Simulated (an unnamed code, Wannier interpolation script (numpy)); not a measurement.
# 1T PdTe2 monolayer: topological class of the filled bands

Do the filled bands of 1T PdTe2 monolayer carry a topological index?

Program: the unnamed code. Level of theory: PBE, plane waves, spinors with spin–orbit coupling. Results are calculated unless marked as measured.

## Step 1: Set-up

The cell holds 3 atoms: 1 Pd and 2 Te. Its edges and angles: a = 3.800 Å, b = 3.800 Å, c = 16.200 Å, α = 90.0°, β = 90.0°, γ = 120.0°. own sheet built from covalent radii, 13 A of vacuum; start for a relaxation. Vacuum lies along c.

 

## Step 2: Coarse relaxation

The built sheet is only a guess, so atoms and in-plane cell are relaxed first, cheaply: no spin–orbit coupling and a coarse mesh. The height of the cell is held.

input.yaml

```yaml
crystal:
  lattice:
    - [3.80044, 0.0, 0.0]
    - [-1.90022, 3.291278, 0.0]
    - [0.0, 0.0, 16.2]
  atoms:
    - { symbol: Pd, position: [0.0, 0.0, 0.5] }
    - { symbol: Te, position: [0.33333333, 0.66666667, 0.59866131] }
    - { symbol: Te, position: [0.66666667, 0.33333333, 0.40133869] }
kpoints:
  mp_grid: { grid: [5, 5, 1] }
scf:
  occupations: { method: fermi_dirac, width: 0.05 }
  max_iter: 100
  lower_state_search: "off"
hamiltonian:
  xc: pbe
  pseudopotentials: { kind: paw, paw: { folder: soft_1 } }
relax:
  adjacent_minimum: "off"
  f_tol: 0.05
  max_steps: 40
  cell: { fix: [c, alpha, beta] }
```

Started as:

```bash
dft run input.yaml --threads 4 --pin off --max-ram 10240MiB --backend cpu --events-out ev --progress --plain --runs-dir out
```

Numbers of over 12 decimals in the logs are rounded to 6 here.

Output:

```text
Engine: dft, x86_64-unknown-linux-gnu
Pseudopotentials: kind: paw
Pseudopotential: Pd, paw, valence charge 18, recommended cutoff 420 eV (normal), soft_1/Pd.paw
Pseudopotential: Te, paw, valence charge 16, recommended cutoff 420 eV (normal), soft_1/Te.paw
Functional definition: PBE
  parameter kappa = 0.804
  parameter beta = 0.066725
  exchange = pbe_x(kappa = kappa, mu = beta*pi^2/3)
[...]
F+E_penalty+E_count = -20933.66179720 eV   max|allowed force component| = 3.781e-3 eV/Å   (the final SCF, on the basis selected at the relaxed cell)
  cell:  # Å, volume = 228.1593 Å³
    - [4.032704, 0, 0]
    - [-2.016352, 3.492424, 0]
    - [0, 0, 16.2]
  atoms:
    - { symbol: Pd, position: [0, 0, 0.5] }
    - { symbol: Te, position: [0.333333, 0.666667, 0.585283] }
    - { symbol: Te, position: [0.666667, 0.333333, 0.414717] }
[key lines of the parts left out:]
SCF converged after 6 iterations
Free energy (F): -20933.661797 eV
Fermi energy:    1.031764 eV
P = ⅓ Tr σ = 0.0009 GPa (0.009 kbar)
```

It took 2.7 s on 4 threads of Intel Xeon Platinum 8559C (Emerald Rapids), shared host; peak memory 0.56 GiB; 8.6 s of CPU time.

Relaxation path:

| step | energy less that of the first step (eV) | largest force component (eV/Å) | pressure (GPa) | volume (Å³) |
| --- | --- | --- | --- | --- |
| 1 | 0.0000 | 0.2925 | 0.09 | 202.63 |
| 2 | -0.1160 | 0.1706 | 0.98 | 214.88 |
| 3 | -0.1147 | 0.4979 | 0.46 | 235.69 |
| 4 | -0.1614 | 0.0070 | 0.03 | 227.30 |
| 5 | -0.1615 | 0.0043 | 0.00 | 228.16 |
| 6* | -0.1632 | 0.0038 | 0.00 | 228.16 |

Relaxation steps marked * repeat the geometry before them on a plane-wave basis chosen anew for their cell, so energy and pressure can jump there.

The run keeps the 12 symmetry operations that it works with, so distortions that break them were not tested.

| cell as run | before | after | change |
| --- | --- | --- | --- |
| a (Å) | 3.800 | 4.033 | +6.1 % |
| b (Å) | 3.800 | 4.033 | +6.1 % |

The atoms that moved most (Å, along periodic axes as changes of fractional coordinates times the final cell, across vacuum about the mean position):

| atom | dx | dy | dz | length |
| --- | --- | --- | --- | --- |
| Te3 | 0.000 | 0.000 | 0.217 | 0.217 |
| Te2 | 0.000 | 0.000 | -0.217 | 0.217 |

The relaxed structure:

```xyz
3
Lattice="4.0327 0.0000 0.0000 -2.0164 3.4924 0.0000 0.0000 0.0000 16.2000" Properties=species:S:1:pos:R:3
Pd    0.0000    0.0000    8.1000
Te    0.0000    2.3283    9.4816
Te    2.0164    1.1641    6.7184
```

## Step 3: Relaxation

A finer mesh and a tighter force limit carry the relaxation on; a new start also renews the basis for the changed cell.

input.yaml, the sections that differ from step 2:

```yaml
crystal:
  lattice:
    - [4.0327036257, 0.0, 0.0]
    - [-2.0163518128, 3.4924237858, 0.0]
    - [0.0, 0.0, 16.2]
  atoms:
    - { symbol: Pd, position: [0.0, 0.0, 0.5] }
    - { symbol: Te, position: [0.3333333333, 0.6666666667, 0.5852833905] }
    - { symbol: Te, position: [0.6666666667, 0.3333333333, 0.4147166095] }
kpoints:
  mp_grid: { grid: [7, 7, 1] }
relax:
  adjacent_minimum: "off"
  f_tol: 0.01
  max_steps: 60
  cell: { fix: [c, alpha, beta] }
# scf, hamiltonian: as in step 2
```

Output:

```text
[...]
Crystal: 3 atoms, lattice volume = 228.159 Å³
Basis set: ecut = 420 eV, 4495 PW (Γ), exchange–correlation on 54×54×240 points (8 copies of the dense FFT grid, shifted against one another)
Bands: 30, of which v1, the nominal top of the filled ones, is band 25 counted from 1 (24 counted from 0)
Symmetry: 12 space group operations
[...]
k-points: 8 of 49
[...]
0.000000       0.000000      -0.000435
  P = ⅓ Tr σ = -0.0061 GPa (-0.061 kbar)
--- Relaxed structure (3 steps of the walk, 2 accepted, 1 SCFs on fresh bases) ---
[...]
cell:  # Å, volume = 227.8618 Å³
    - [4.030074, -2.884855625134641e-11, 0]
    - [-2.015037, 3.490146, 0]
    - [0, 0, 16.2]
  atoms:
    - { symbol: Pd, position: [0, 0, 0.5] }
    - { symbol: Te, position: [0.333333, 0.666667, 0.585036] }
    - { symbol: Te, position: [0.666667, 0.333333, 0.414964] }
[key lines of the parts left out:]
SCF converged after 6 iterations
Free energy (F): -20933.745204 eV
Fermi energy:    1.089951 eV
```

Elapsed: 2.2 s, on 4 threads; peak memory 0.58 GiB; 7.4 s of CPU time.

Little changed from the start: no atom moved by 0.005 Å and no cell edge by 0.1 %.

## Step 4: The state with spin–orbit coupling, the unnamed code

Spin–orbit coupling can change the order of the bands, so the run uses two-component states.

input.yaml

```yaml
crystal:
  lattice:
    - [4.0300736801, 0.0, 0.0]
    - [-2.01503684, 3.4901461861, 0.0]
    - [0.0, 0.0, 16.2]
  atoms:
    - { symbol: Pd, position: [0.0, 0.0, 0.5] }
    - { symbol: Te, position: [0.3333333333, 0.6666666667, 0.5850361312] }
    - { symbol: Te, position: [0.6666666667, 0.3333333333, 0.4149638688] }
kpoints:
  mp_grid: { grid: [6, 6, 1] }
  band_path:
    path:
      - [0.0, 0.0, 0.0]
      - [0.5, 0.0, 0.0]
      - [0.3333333333, 0.3333333333, 0.0]
      - [0.0, 0.0, 0.0]
    npoints: 15
scf:
  occupations: { method: fermi_dirac, width: 0.05 }
  n_extra_bands: 8
  max_iter: 120
  lower_state_search: "off"
hamiltonian:
  xc: pbe
  pseudopotentials: { kind: paw_fr, paw: { folder: soft_1 } }
magnetization:
  noncollinear: true
  spin_orbit: true
output:
  write_bands: true
  eigenvalues: true
checkpoint:
  write: ck
```

Output:

```text
[...]
non-collinear run that drives no moment, with spin-orbit: no starting moment large enough to seed its density (crystal.atoms[].spin), no starting occupations that ask for one, no magnetisation constraint and no magnetic field, so the semilocal B_xc is pinned to zero
Crystal: 3 atoms, lattice volume = 227.862 Å³
Basis set: ecut = 420 eV, 4471 PW (Γ)
[...]
k-point 0: bands = [... 46 lower, 0.8399, 0.8399, 1.2648, 1.2648, 2.3567, 2.3567, 2.7963, 2.7963, ... 4 higher]
  k-point 1: bands = [... 46 lower, 0.3970, 0.3970, 0.8096, 0.8096, 1.4384, 1.4384, 2.4412, 2.4412, ... 4 higher]
  k-point 2: bands = [... 46 lower, -0.6076, -0.6076, -0.0152, -0.0152, 1.5707, 1.5707, 2.4238, 2.4238, ... 4 higher]
  k-point 6: bands = [... 46 lower, -1.0838, -1.0838, -0.9993, -0.9993, 1.4584, 1.4584, 1.6034, 1.6034, ... 4 higher]
[key lines of the parts left out:]
SCF converged after 8 iterations
Magnetization: |M| = 0.0000 μB,  M = (+0.0000, +0.0000, +0.0000) μB
Free energy (F): -20941.227215 eV
Fermi energy:    1.268301 eV
```

Run time: 12 s. Hardware: 4 threads; peak memory 1.2 GiB.

This step gave:

```yaml
fermi_energy: 1.268 eV
```

The run, held to time reversal, converged; its Fermi energy lies at 1.27 eV on this program's zero.

## Step 5: Topological invariants

The run restarts from the converged density, follows the filled states over planes of the zone, and reads parities where the symmetry of the state allows it.

input.yaml, the sections that differ from step 4:

```yaml
kpoints:
  mp_grid: { grid: [6, 6, 1] }
checkpoint:
  read: ck
output:
  topological_invariants: true
# crystal, scf, hamiltonian, magnetization: as in step 4
```

Output:

```text
[...]
Crystal: 3 atoms, lattice volume = 227.862 Å³
Basis set: ecut = 420 eV, 4471 PW (Γ)
Bands: 58, of which v1, the nominal top of the filled ones, is band 50 counted from 1 (49 counted from 0)
Symmetry: 12 space group operations + 12 with time reversal
[...]
k-points: 7 of 36
[...]
--- Topological invariants of the lowest 50 bands, as many as the electrons (of this functional, at the state reached) ---
  two sampled axes: the sheet's index is ν = 0
  bands 50 and 51 are separated throughout the plane, as estimated from the states at the SCF's k-points
  smallest direct gap kept (no minimum is searched for): 0.4507 eV, known to 9.3e-4 eV, at k = (0.2083, 0.7917, 0.0000) in reciprocal vectors
  plane       ν
  k3 = 0      0
[key lines of the parts left out:]
Converged-ψ floor refinement (derivative, response, wavefunction or occupation consumer): ⟨swp⟩=8.0  Hψ=1839  notcnv=0
SCF converged after 3 iterations
Magnetization: |M| = 0.0000 μB,  M = (+0.0000, +0.0000, +0.0000) μB
Free energy (F): -20941.227215 eV
Fermi energy:    1.268325 eV
```

It took 11 s on 4 threads; peak memory 1.3 GiB; 41 s of CPU time.

Planes of the zone:

| normal | place | result |
| --- | --- | --- |
| b3 | centre | ν = 0 |

Odd-parity filled bands at the time-reversal-invariant points:

| k | odd bands |
| --- | --- |
| (0.0, 0.0, 0.0) | 24 |
| (0.0, 0.5, 0.0) | 24 |
| (0.5, 0.0, 0.0) | 24 |
| (0.5, 0.5, 0.0) | 24 |

The Z₂ index is 0: no edge states are protected by time reversal. But these bands overlap the next ones in energy by 0.05 eV, so the system conducts: the index belongs to the lowest 50 bands, and no quantised response follows.

## Step 6: Summary of results

```
direct gap above the lowest 50 bands : open
Z₂ index of the sheet                : 0
```

What this shows: The Z₂ index is 0: no edge states are protected by time reversal. But these bands overlap the next ones in energy by 0.05 eV, so the system conducts: the index belongs to the lowest 50 bands, and no quantised response follows.

[Logs and program files are shortened in this print: banners, set-up blocks, solver, clock and traceback lines can be left out without a mark of their own.]

[Logs are printed without paths, hosts, clocks, repeated set-up lines and the standing remarks that a program may print on its own settings, such as how far it seeks lower states.]

[Hosts, paths, dates, database ids (printed as entryN), source tags and the programs' standing remarks are cut or masked in the printed files.]

[Where a cell is said to come from a database of computed structures, the database is the Materials Project.]

[Lattice constants of own cells that a recipe calls measured were typed without a cited source.]
